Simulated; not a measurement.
# Simulated STM of Rh(100)-(3x1)-Ge surface alloy, part 2 of 3

Wanted: filled- and empty-state images of Rh(100)-(3x1)-Ge surface alloy.

Plane-wave DFT, PBE-D3(BJ), built-in PAW (the session's first sound run).

So far, work function, upper face (eV): step 2 (relaxation) 4.89.

### Step 3. Images and spectra

This step: plane-wave DFT, PBE-D3(BJ), built-in PAW; Tersoff-Hamann images.

In the Tersoff-Hamann model the current follows the density of the states between the Fermi level and the bias, at the tip's place. That density is a faint tail, so the mesh is dense, empty bands are added and converged tightly, and narrow windows give the spectrum.

File input.yaml:

```yaml
crystal:
  lattice:
    - [8.0610173055, 0.0, 0.0]
    - [0.0, 2.6870057685, 0.0]
    - [0.0, 0.0, 23.0]
  atoms:
    - { symbol: Rh, position: [0.1666666667, 0.5, 0.3695652174] }
    - { symbol: Rh, position: [0.5000000017, 0.5, 0.3695652174] }
    - { symbol: Rh, position: [0.8333333317, 0.5, 0.3695652174] }
    - { symbol: Rh, position: [1.7e-09, 0.0, 0.452173913] }
    - { symbol: Rh, position: [0.3333333317, 0.0, 0.452173913] }
    - { symbol: Rh, position: [0.6666666667, 0.0, 0.452173913] }
    - { symbol: Rh, position: [0.1666666667, 0.5, 0.5360520044] }
    - { symbol: Rh, position: [0.5018314696, 0.5, 0.5348629552] }
    - { symbol: Rh, position: [0.8315018637, 0.5, 0.5348629552] }
    - { symbol: Rh, position: [-0.0041666045, 0.0, 0.6164233462] }
    - { symbol: Rh, position: [0.3374999378, 0.0, 0.6164233462] }
    - { symbol: Ge, position: [0.6666666667, 0.0, 0.6158493969] }
kpoints:
  mp_grid: { grid: [8, 22, 1] }
hamiltonian:
  xc: pbe
  dispersion: d3bj
scf:
  occupations: { method: fermi_dirac, width: 0.05 }
  convergence: { dr2_threshold: 1.0e-09 }
  n_extra_bands: 25
efield:
  axis: 3
  dipole_correction: true
  ramp_position: 0.97
  ramp_width: 0.06
output:
  band_densities:
    - { e_range: [-0.1, 0] }
    - { e_range: [-0.5, 0] }
    - { e_range: [-1.0, 0] }
    - { e_range: [0, 0.1] }
    - { e_range: [0, 0.5] }
    - { e_range: [0, 1.0] }
    - { e_range: [-2.0, -1.8] }
    - { e_range: [-1.8, -1.6] }
    - { e_range: [-1.6, -1.4] }
    - { e_range: [-1.4, -1.2] }
    - { e_range: [-1.2, -1.0] }
    - { e_range: [-1.0, -0.8] }
    - { e_range: [-0.8, -0.6] }
    - { e_range: [-0.6, -0.4] }
    - { e_range: [-0.4, -0.2] }
    - { e_range: [-0.2, 0.0] }
    - { e_range: [0.0, 0.2] }
    - { e_range: [0.2, 0.4] }
    - { e_range: [0.4, 0.6] }
    - { e_range: [0.6, 0.8] }
    - { e_range: [0.8, 1.0] }
    - { e_range: [1.0, 1.2] }
    - { e_range: [1.2, 1.4] }
    - { e_range: [1.4, 1.6] }
    - { e_range: [1.6, 1.8] }
    - { e_range: [1.8, 2.0] }
  band_residual_tolerance: 0.0001
  dos: { projected: true, e_range: [-5, 4] }
  write_potential: true
  write_density: true
  volumetric_format: npy
```

Started as:

```
$ dft run input.yaml --threads 4 --pin off --max-ram 6144MiB --backend cpu --events-out ev --progress --plain --runs-dir out
```

Numbers of over 12 decimals in the logs are rounded to 6 here.

The log of the run:

```text
[...]
Crystal: 12 atoms, lattice volume = 498.180 Å³
Basis set: ecut = 420 eV, 9827 PW (Γ)
Bands: 126, of which v1, the nominal top of the filled ones, is band 101 counted from 1 (100 counted from 0)
Symmetry: 4 space group operations
[...]
k-points: 60 of 176
[...]
SCF iter   1: F=—  HF=-74727.157411 eV  |F-HF|=—  |Δ(HF+E_count)|=         —  Δρ=1.11e-2  dr2=4.87e0  ethr=1.77e-3  p=0.061 e·Å  D=2.20e-2 V/Å  ΔV_dip=-0.51 eV  dr2_dipole=1.41e0  V_vac-E_F(+/−)=4.31/4.81 eV  ⟨swp⟩=8.3  Hψ=34773  notcnv=0  defer=391
[...]
SCF iter  12: F=-74727.051603 eV  HF=-74727.051603 eV  |F-HF|=8.00e-10  |Δ(HF+E_count)|=   6.97e-9  Δρ=1.40e-7  dr2=2.11e-10  ethr=1.00e-12  p=0.021 e·Å  D=7.71e-3 V/Å  ΔV_dip=-0.18 eV  dr2_dipole=3.13e-12  V_vac-E_F(+/−)=4.90/5.08 eV  ⟨swp⟩=21.9  Hψ=31283  notcnv=0
SCF 1 converged in 12 iterations: F = -74727.051603 eV  dr2 = 2.11e-10
[...]
NSCF: frozen V_eff on 8 k-points
efield: sawtooth ramp at fractional position 0.9700 (kept from the solve that this one continues, or follows in the run), width 0.0600; the density the first Hamiltonian is built on has a dipole p = 0.021 e·Å; the dipole correction subtracts the counter field D = 7.71e-3 V/Å, which shifts the + side's vacuum level by -0.18 eV against the − side's; the planar-averaged density in the ramp window peaks in size at 8.9e-6 e/Å³
[...]
SCF converged after 12 iterations
Free energy (F): -74727.051603 eV
[...]
Internal energy: -74726.892619 eV  (E = F + TS)
E sigma→0 (E₀):  -74726.972111 eV
Entropy (-TS):   -0.158984 eV (-13.249 meV/atom)
Fermi energy:    3.915957 eV
Dipole field:    D = 0.007709 V/Å  (p = 0.021224 e·Å, saw-weighted, corrected)
Work function:   Φ+ = 4.9009 eV   Φ− = 5.0782 eV
[...]
--- Band table (eV; the first three rows and the last of 60) ---
  k-point 0: bands = [... 97 lower, 3.6160, 3.6179, 3.7049, 3.8519, 3.8700, 3.9679, 4.0202, 4.0443, ... 21 higher]
  k-point 1: bands = [... 97 lower, 3.5338, 3.6773, 3.7441, 3.8429, 3.8690, 3.9428, 3.9619, 4.0529, ... 21 higher]
  k-point 2: bands = [... 97 lower, 3.5468, 3.5571, 3.6686, 3.7578, 3.7881, 3.9019, 3.9108, 4.0484, ... 21 higher]
  k-point 59: bands = [... 97 lower, 4.3359, 4.3492, 4.3610, 4.4034, 4.5392, 4.8931, 4.9120, 4.9445, ... 21 higher]
--- Band densities, each state counted as filled ---
  window                                       electrons  max residual (eV)  cut levels
  e_range: [-0.1, 0]                            2.102273             3.9e-6           0
  e_range: [-0.5, 0]                           10.068182             3.9e-6           0
  e_range: [-1, 0]                             19.545455             3.9e-6           0
  e_range: [0, 0.1]                             1.943182             1.8e-5           0
  e_range: [0, 0.5]                             9.295455             3.9e-5           0
  e_range: [0, 1]                              16.181818             5.0e-5           0
  e_range: [-2, -1.8]                           3.170455             2.4e-6           0
  e_range: [-1.8, -1.6]                         3.670455             2.3e-6           0
  e_range: [-1.6, -1.4]                         4.045455             2.5e-6           0
  e_range: [-1.4, -1.2]                         3.727273             2.6e-6           0
  e_range: [-1.2, -1]                           3.863636             2.6e-6           0
  e_range: [-1, -0.8]                           3.227273             2.6e-6           0
  e_range: [-0.8, -0.6]                         4.329545             2.4e-6           0
  e_range: [-0.6, -0.4]                         4.068182             2.5e-6           0
  e_range: [-0.4, -0.2]                         3.852273             2.6e-6           0
  e_range: [-0.2, 0]                            4.068182             3.9e-6           0
  e_range: [0, 0.2]                             3.352273             3.4e-5           0
  e_range: [0.2, 0.4]                           3.943182             3.7e-5           0
  e_range: [0.4, 0.6]                           4.386364             4.5e-5           0
  e_range: [0.6, 0.8]                           3.125000             5.0e-5           0
  e_range: [0.8, 1]                             1.375000             4.1e-5           0
  e_range: [1, 1.2]                             0.909091             4.9e-5           0
  e_range: [1.2, 1.4]                           1.000000             4.5e-5           0
  e_range: [1.4, 1.6]                           0.795455             3.4e-5           0
  e_range: [1.6, 1.8]                           0.704545             2.9e-5           0
  e_range: [1.8, 2]                             0.931818             3.0e-5           0
```

The job ended after 2.8 min (4 threads of Arm Neoverse V2, shared host; peak memory 4.1 GiB; 11 min of CPU time).

Reading the cycles: dr2 is the Hartree energy of the density residual (eV), the measure of convergence; HF is the Harris–Foulkes estimate of the energy, which meets the free energy F at convergence.

Numbers from this step:

* energy at zero smearing: -74726.9721 eV
* work function, upper face: 4.901 eV
* work function, lower face: 5.078 eV
* dipole along the normal: 0.02122 e·Å
* decay constant at -0.1 V: 1.172 Å⁻¹
* decay constant at -0.5 V: 1.208 Å⁻¹
* decay constant at -1 V: 1.228 Å⁻¹
* decay constant at +0.1 V: 1.225 Å⁻¹
* decay constant at +0.5 V: 1.168 Å⁻¹
* decay constant at +1 V: 1.128 Å⁻¹
* step between the vacuum levels: -0.1773 eV

Tip height over the top atom over a1 and a2. Constant current at the density 5.725e-05 e/Å^3, sample bias +0.5 V.

Ten even steps from '0' (3.26 Å) to '9' (3.65 Å):
```
999999999987643211111234678
999999999987643211111234678
999999999987643111111134678
899999999887542111111124578
899999999876532100000123567
888888888876532100000123567
888888888876431000000013467
788888888776431000000013467
788888888776421000000012467
788888888776431000000013467
888888888876431000000013467
888888888876532100000123567
899999999876532100000123567
899999999887542111111124578
999999999987643111111134678
999999999987643211111234678
999999999987643211111234678
999999999987653211111235678
```
Columns: a1 from 0 to 0.963; rows upwards: a2 from 0 to 0.944.

Tip height over the top atom over a1 and a2. Constant current at the density 1.198e-04 e/Å^3, sample bias +1 V.

Ten even steps from '0' (3.23 Å) to '9' (3.66 Å):
```
999999999987643110001134678
999999999987642110001124678
999999999987642100000124678
999999999987542100000124578
899999999887542100000124578
899999999876532100000123567
889999998876532000000023567
889999998876531000000013567
889988998876531000000013567
889999998876531000000013567
889999998876532000000023567
899999999876532100000123567
899999999887542100000124578
999999999987542100000124578
999999999987642100000124678
999999999987642110001124678
999999999987643110001134678
999999999987643110001134678
```
Columns: a1 from 0 to 0.963; rows upwards: a2 from 0 to 0.944.

Tip height over the top atom over a1 and a2. Constant current at the density 1.808e-05 e/Å^3, sample bias -0.1 V.

Ten even steps from '_' (3.32 Å) to '@' (3.61 Å):
```
@@@@@@@@@@@@@@@@@@@@@@%%**++--::..........::--++**%%@@
@@@@@@@@%%%%@@@@@@@@@@%%**==--::..........::--==**%%@@
@@@@@@@@%%%%@@@@@@@@@@##**==--....______....--==**##@@
@@@@@@%%%%%%%%@@@@@@%%##**==--....______....--==**##%%
@@@@%%%%%%%%%%%%@@@@%%##**==::..__________..::==**##%%
@@@@%%%%####%%%%@@@@%%##++==::..__________..::==++##%%
%%%%%%%%####%%%%%%%%%%##++==::..__________..::==++##%%
%%%%%%########%%%%%%%%##++==::..__________..::==++##%%
%%%%%%########%%%%%%%%##++==::..__________..::==++##%%
%%%%%%########%%%%%%%%##++==::..__________..::==++##%%
%%%%%%%%####%%%%%%%%%%##++==::..__________..::==++##%%
@@@@%%%%####%%%%@@@@%%##++==::..__________..::==++##%%
@@@@%%%%%%%%%%%%@@@@%%##**==::..__________..::==**##%%
@@@@@@%%%%%%%%@@@@@@%%##**==--....______....--==**##%%
@@@@@@@@%%%%@@@@@@@@@@##**==--....______....--==**##@@
@@@@@@@@%%%%@@@@@@@@@@%%**==--::..........::--==**%%@@
@@@@@@@@@@@@@@@@@@@@@@%%**++--::..........::--++**%%@@
@@@@@@@@@@@@@@@@@@@@@@%%**++--::..........::--++**%%@@
```
Columns: a1 from 0 to 0.963; rows upwards: a2 from 0 to 0.944.

Tip height over the top atom over a1 and a2. Constant current at the density 7.733e-05 e/Å^3, sample bias -0.5 V.

Ten even steps from '0' (3.17 Å) to '9' (3.63 Å):
```
999999999998764311111346789
999999999998764211011246789
999999999998764211011246789
999999999998754210001245789
999988999998754210001245789
999888899998754210001245789
999888899998753210001235789
999888899998753210001235789
999888899998753200000235789
999888899998753210001235789
999888899998753210001235789
999888899998754210001245789
999988999998754210001245789
999999999998754210001245789
999999999998764211011246789
999999999998764211011246789
999999999998764311111346789
999999999998764311111346789
```
Columns: a1 from 0 to 0.963; rows upwards: a2 from 0 to 0.944.

Density over a1 and a2. Constant height 3.5 Å over the top atom, sample bias -0.5 V.

Values in units of 1e-4 e/Å³, 12 rows by 16 columns, each cell a mean:
```
1.1 1.0 1.0 1.0 1.1 1.1 1.0 0.8 0.6 0.5 0.4 0.4 0.5 0.6 0.8 1.0
1.1 1.0 1.0 1.0 1.0 1.1 1.0 0.8 0.6 0.5 0.4 0.4 0.5 0.6 0.8 1.0
1.0 1.0 1.0 1.0 1.0 1.0 1.0 0.8 0.6 0.5 0.4 0.4 0.5 0.6 0.8 1.0
1.0 1.0 0.9 0.9 1.0 1.0 0.9 0.8 0.6 0.4 0.4 0.4 0.5 0.6 0.8 0.9
1.0 1.0 0.9 0.9 1.0 1.0 0.9 0.7 0.6 0.4 0.4 0.4 0.4 0.6 0.8 0.9
1.0 1.0 0.9 0.9 1.0 1.0 0.9 0.7 0.6 0.4 0.4 0.4 0.4 0.6 0.8 0.9
1.0 1.0 0.9 0.9 1.0 1.0 0.9 0.7 0.6 0.4 0.4 0.4 0.4 0.6 0.8 0.9
1.0 1.0 0.9 0.9 1.0 1.0 0.9 0.8 0.6 0.4 0.4 0.4 0.4 0.6 0.8 0.9
1.0 1.0 1.0 1.0 1.0 1.0 1.0 0.8 0.6 0.5 0.4 0.4 0.5 0.6 0.8 1.0
1.1 1.0 1.0 1.0 1.0 1.1 1.0 0.8 0.6 0.5 0.4 0.4 0.5 0.6 0.8 1.0
1.1 1.0 1.0 1.0 1.1 1.1 1.0 0.8 0.6 0.5 0.4 0.4 0.5 0.6 0.8 1.0
1.1 1.1 1.0 1.0 1.1 1.1 1.0 0.8 0.6 0.5 0.4 0.4 0.5 0.6 0.8 1.0
```
Columns: a1 from 0 to 0.963; rows upwards: a2 from 0 to 0.944.

The local density of states 4 A over the top atom by energy, zero at the Fermi level; values in e/(Å³ eV):

| energy (eV) | mean over the cell | over Ge (atom 12) | over Rh (atom 10) |
| --- | --- | --- | --- |
| -1.90 | 6.0e-6 | 1.1e-5 | 3.7e-6 |
| -1.70 | 8.5e-6 | 1.3e-5 | 6.3e-6 |
| -1.50 | 8.9e-6 | 1.2e-5 | 8.0e-6 |
| -1.30 | 1.1e-5 | 1.1e-5 | 1.1e-5 |
| -1.10 | 1.5e-5 | 1.4e-5 | 1.7e-5 |
| -0.90 | 1.9e-5 | 9.2e-6 | 2.5e-5 |
| -0.70 | 4.4e-5 | 1.3e-5 | 6.2e-5 |
| -0.50 | 2.8e-5 | 1.4e-5 | 3.8e-5 |
| -0.30 | 4.5e-5 | 2.1e-5 | 6.2e-5 |
| -0.10 | 5.7e-5 | 3.7e-5 | 7.2e-5 |
| -0.05 | 5.6e-5 | 4.1e-5 | 6.9e-5 |
| 0.05 | 2.9e-5 | 2.3e-5 | 3.7e-5 |
| 0.10 | 3.0e-5 | 2.2e-5 | 3.8e-5 |
| 0.30 | 3.8e-5 | 2.4e-5 | 4.9e-5 |
| 0.50 | 4.5e-5 | 1.5e-5 | 6.3e-5 |
| 0.70 | 2.8e-5 | 1.5e-5 | 3.7e-5 |
| 0.90 | 5.4e-5 | 2.7e-5 | 7.1e-5 |
| 1.10 | 9.1e-5 | 6.9e-5 | 1.1e-4 |
| 1.30 | 6.3e-5 | 3.8e-5 | 8.0e-5 |
| 1.50 | 9.6e-5 | 9.5e-5 | 1.0e-4 |
| 1.70 | 9.0e-5 | 4.8e-5 | 1.2e-4 |
| 1.90 | 1.5e-4 | 1.3e-4 | 1.7e-4 |

States from 0 to 1 eV. The planar mean of the window's density by height over the top atom:

| height over the top atom (Å) | planar mean of the window's density (e/Å³) |
| --- | --- |
| 1.50 | 0.00938 |
| 1.75 | 0.00557 |
| 2.00 | 0.00325 |
| 2.25 | 0.00188 |
| 2.50 | 0.00109 |
| 2.75 | 6.3e-4 |
| 3.00 | 3.6e-4 |
| 3.25 | 2.1e-4 |
| 3.50 | 1.2e-4 |
| 3.75 | 6.8e-5 |
| 4.00 | 3.9e-5 |
| 4.25 | 2.2e-5 |
| 4.50 | 1.3e-5 |
| 4.75 | 7.1e-6 |
| 5.00 | 4.0e-6 |
| 5.25 | 2.3e-6 |
| 5.50 | 1.3e-6 |
| 5.75 | 7.2e-7 |
| 6.00 | 4.1e-7 |
| 6.25 | 2.3e-7 |
| 6.50 | 1.3e-7 |
| 6.75 | 7.5e-8 |
| 7.00 | 4.3e-8 |

Projected DOS per atom over height of the atomic layer and energy from the Fermi level. Layers: Rh3 Rh3 Rh3 GeRh2 from below.

Ten even steps from '0' (0.15 states/eV) to '9' (2.36 states/eV), each cell a mean:
```
0000
0000
0000
0000
0000
0001
1001
2221
7874
7655
9646
8556
8456
9546
8336
8676
6773
5564
4453
5654
5652
3762
```
Columns: height of the atomic layer (Å) from 8.5 to 14.2; rows upwards: energy from the Fermi level (eV) from -4.97 to 3.92.

Band density in the ca plane at fractional y = 0.000, with atoms of Rh and Ge within 0.2 Å of it.

Ten steps, logarithmic in the rise over the least value, from '0' (0.00 Å⁻³) to '9' (0.14 Å⁻³), each cell a mean:
```
00000111101368876310025898864210000000000000
00000111111246753210003677542100000000000000
00001122211123431001101354321100000000000000
00001122211112211001111222211000000000000000
00001122211123442100111122211000000000000000
00000111111246764200011112221000000000000000
00000111101367876310011111221100000000000000
00000111101368886310011111222100000000000000
00000111111246764210011112221000000000000000
00001122211124542100111122211000000000000000
00001122211112211001111222111000000000000000
00001122211113321001101344321100000000000000
00000111111135653111003676542100000000000000
00000111111367866310015898763210000000000000
00000011101479997410026999864210000000000000
00000111100256776310014678753210000000000000
00000111110124653111112456543110000000000000
00001122100012321112211123332100000000000000
00001122100012321112211123332100000000000000
00000111110124553111112356542110000000000000
00000111100255776311014678753210000000000000
00000011101478997410026999864210000000000000
```
Columns run along c (16.0 Å, from fractional 0.23 to 0.92 of the cell), rows up along a (8.1 Å). Atoms in or near the plane, at fractional coordinates: Rh at (0.45, 0.00), Rh at (0.45, 0.33), Rh at (0.45, 0.67), Rh at (0.62, 0.00), Rh at (0.62, 0.34), Ge at (0.62, 0.67).

Band density in the ca plane at fractional y = 0.000, with atoms of Rh and Ge within 0.2 Å of it.

Values in Å⁻³, 12 rows by 16 columns, each cell a mean:
```
0.00 0.00 0.01 0.01 0.08 0.21 0.03 0.01 0.21 0.26 0.03 0.00 0.00 0.00 0.00 0.00
0.00 0.00 0.02 0.01 0.01 0.03 0.01 0.01 0.02 0.04 0.01 0.00 0.00 0.00 0.00 0.00
0.00 0.00 0.01 0.01 0.02 0.05 0.01 0.01 0.01 0.01 0.00 0.00 0.00 0.00 0.00 0.00
0.00 0.00 0.01 0.01 0.13 0.29 0.04 0.00 0.01 0.01 0.01 0.00 0.00 0.00 0.00 0.00
0.00 0.00 0.01 0.01 0.08 0.19 0.03 0.00 0.01 0.01 0.01 0.00 0.00 0.00 0.00 0.00
0.00 0.00 0.02 0.01 0.01 0.02 0.01 0.01 0.01 0.01 0.00 0.00 0.00 0.00 0.00 0.00
0.00 0.00 0.02 0.01 0.02 0.06 0.01 0.01 0.05 0.08 0.01 0.00 0.00 0.00 0.00 0.00
0.00 0.00 0.01 0.01 0.13 0.32 0.04 0.01 0.32 0.36 0.04 0.00 0.00 0.00 0.00 0.00
0.00 0.00 0.01 0.01 0.09 0.22 0.03 0.01 0.19 0.22 0.03 0.00 0.00 0.00 0.00 0.00
0.00 0.00 0.02 0.01 0.01 0.03 0.01 0.01 0.02 0.03 0.01 0.00 0.00 0.00 0.00 0.00
0.00 0.00 0.01 0.01 0.02 0.06 0.01 0.01 0.04 0.06 0.02 0.00 0.00 0.00 0.00 0.00
0.00 0.00 0.01 0.01 0.14 0.32 0.04 0.01 0.30 0.33 0.04 0.00 0.00 0.00 0.00 0.00
```
Columns run along c (16.0 Å, from fractional 0.23 to 0.92 of the cell), rows up along a (8.1 Å). Atoms in or near the plane, at fractional coordinates: Rh at (0.45, 0.00), Rh at (0.45, 0.33), Rh at (0.45, 0.67), Rh at (0.62, 0.00), Rh at (0.62, 0.34), Ge at (0.62, 0.67).

Band density in the ca plane at fractional y = 0.000, with atoms of Rh and Ge within 0.2 Å of it.

Values in units of 1e-1 Å⁻³, 12 rows by 16 columns, each cell a mean:
```
0.0 0.1 0.2 0.2 1.6 4.0 0.5 0.1 4.2 5.2 0.6 0.0 0.0 0.0 0.0 0.0
0.0 0.1 0.3 0.3 0.2 0.5 0.1 0.1 0.4 0.9 0.2 0.0 0.0 0.0 0.0 0.0
0.0 0.1 0.3 0.3 0.3 1.2 0.2 0.1 0.1 0.3 0.1 0.0 0.0 0.0 0.0 0.0
0.0 0.1 0.2 0.2 2.5 5.6 0.7 0.1 0.1 0.2 0.1 0.0 0.0 0.0 0.0 0.0
0.0 0.1 0.2 0.2 1.5 3.9 0.5 0.1 0.1 0.3 0.1 0.0 0.0 0.0 0.0 0.0
0.0 0.1 0.3 0.3 0.2 0.5 0.1 0.2 0.2 0.3 0.1 0.0 0.0 0.0 0.0 0.0
0.0 0.1 0.3 0.3 0.4 1.0 0.2 0.1 0.9 1.6 0.2 0.0 0.0 0.0 0.0 0.0
0.0 0.1 0.2 0.2 2.5 5.8 0.7 0.2 6.4 7.2 0.7 0.0 0.0 0.0 0.0 0.0
0.0 0.0 0.2 0.2 1.8 4.0 0.5 0.1 3.8 4.3 0.6 0.0 0.0 0.0 0.0 0.0
0.0 0.1 0.3 0.3 0.2 0.5 0.2 0.2 0.3 0.6 0.2 0.0 0.0 0.0 0.0 0.0
0.0 0.1 0.3 0.3 0.4 1.1 0.2 0.2 0.8 1.1 0.3 0.0 0.0 0.0 0.0 0.0
0.0 0.0 0.2 0.2 2.7 5.8 0.7 0.2 6.0 6.5 0.7 0.0 0.0 0.0 0.0 0.0
```
Columns run along c (16.0 Å, from fractional 0.23 to 0.92 of the cell), rows up along a (8.1 Å). Atoms in or near the plane, at fractional coordinates: Rh at (0.45, 0.00), Rh at (0.45, 0.33), Rh at (0.45, 0.67), Rh at (0.62, 0.00), Rh at (0.62, 0.34), Ge at (0.62, 0.67).

By hand: a state at energy E under a flat barrier decays with κ = 0.512 √(barrier in eV) Å⁻¹. For the window at +0.1 V the mean barrier is 4.90 − (+0.05) = 4.85 eV, so κ = 1.13 Å⁻¹ for states at the zone centre; the fit gives 1.22 Å⁻¹. It is larger, as for states with momentum along the surface, which decay faster.

Over the biases and setpoints the corrugation runs from 0.29 to 0.52 Å.

(Part 2 of 3 ends here.)

[Logs are printed without paths, hosts, clocks, repeated set-up lines and the standing remarks that a program may print on its own settings, such as how far it seeks lower states.]

[Hosts, paths, dates, database ids (printed as entryN), source tags and the programs' standing remarks are cut or masked in the printed files.]
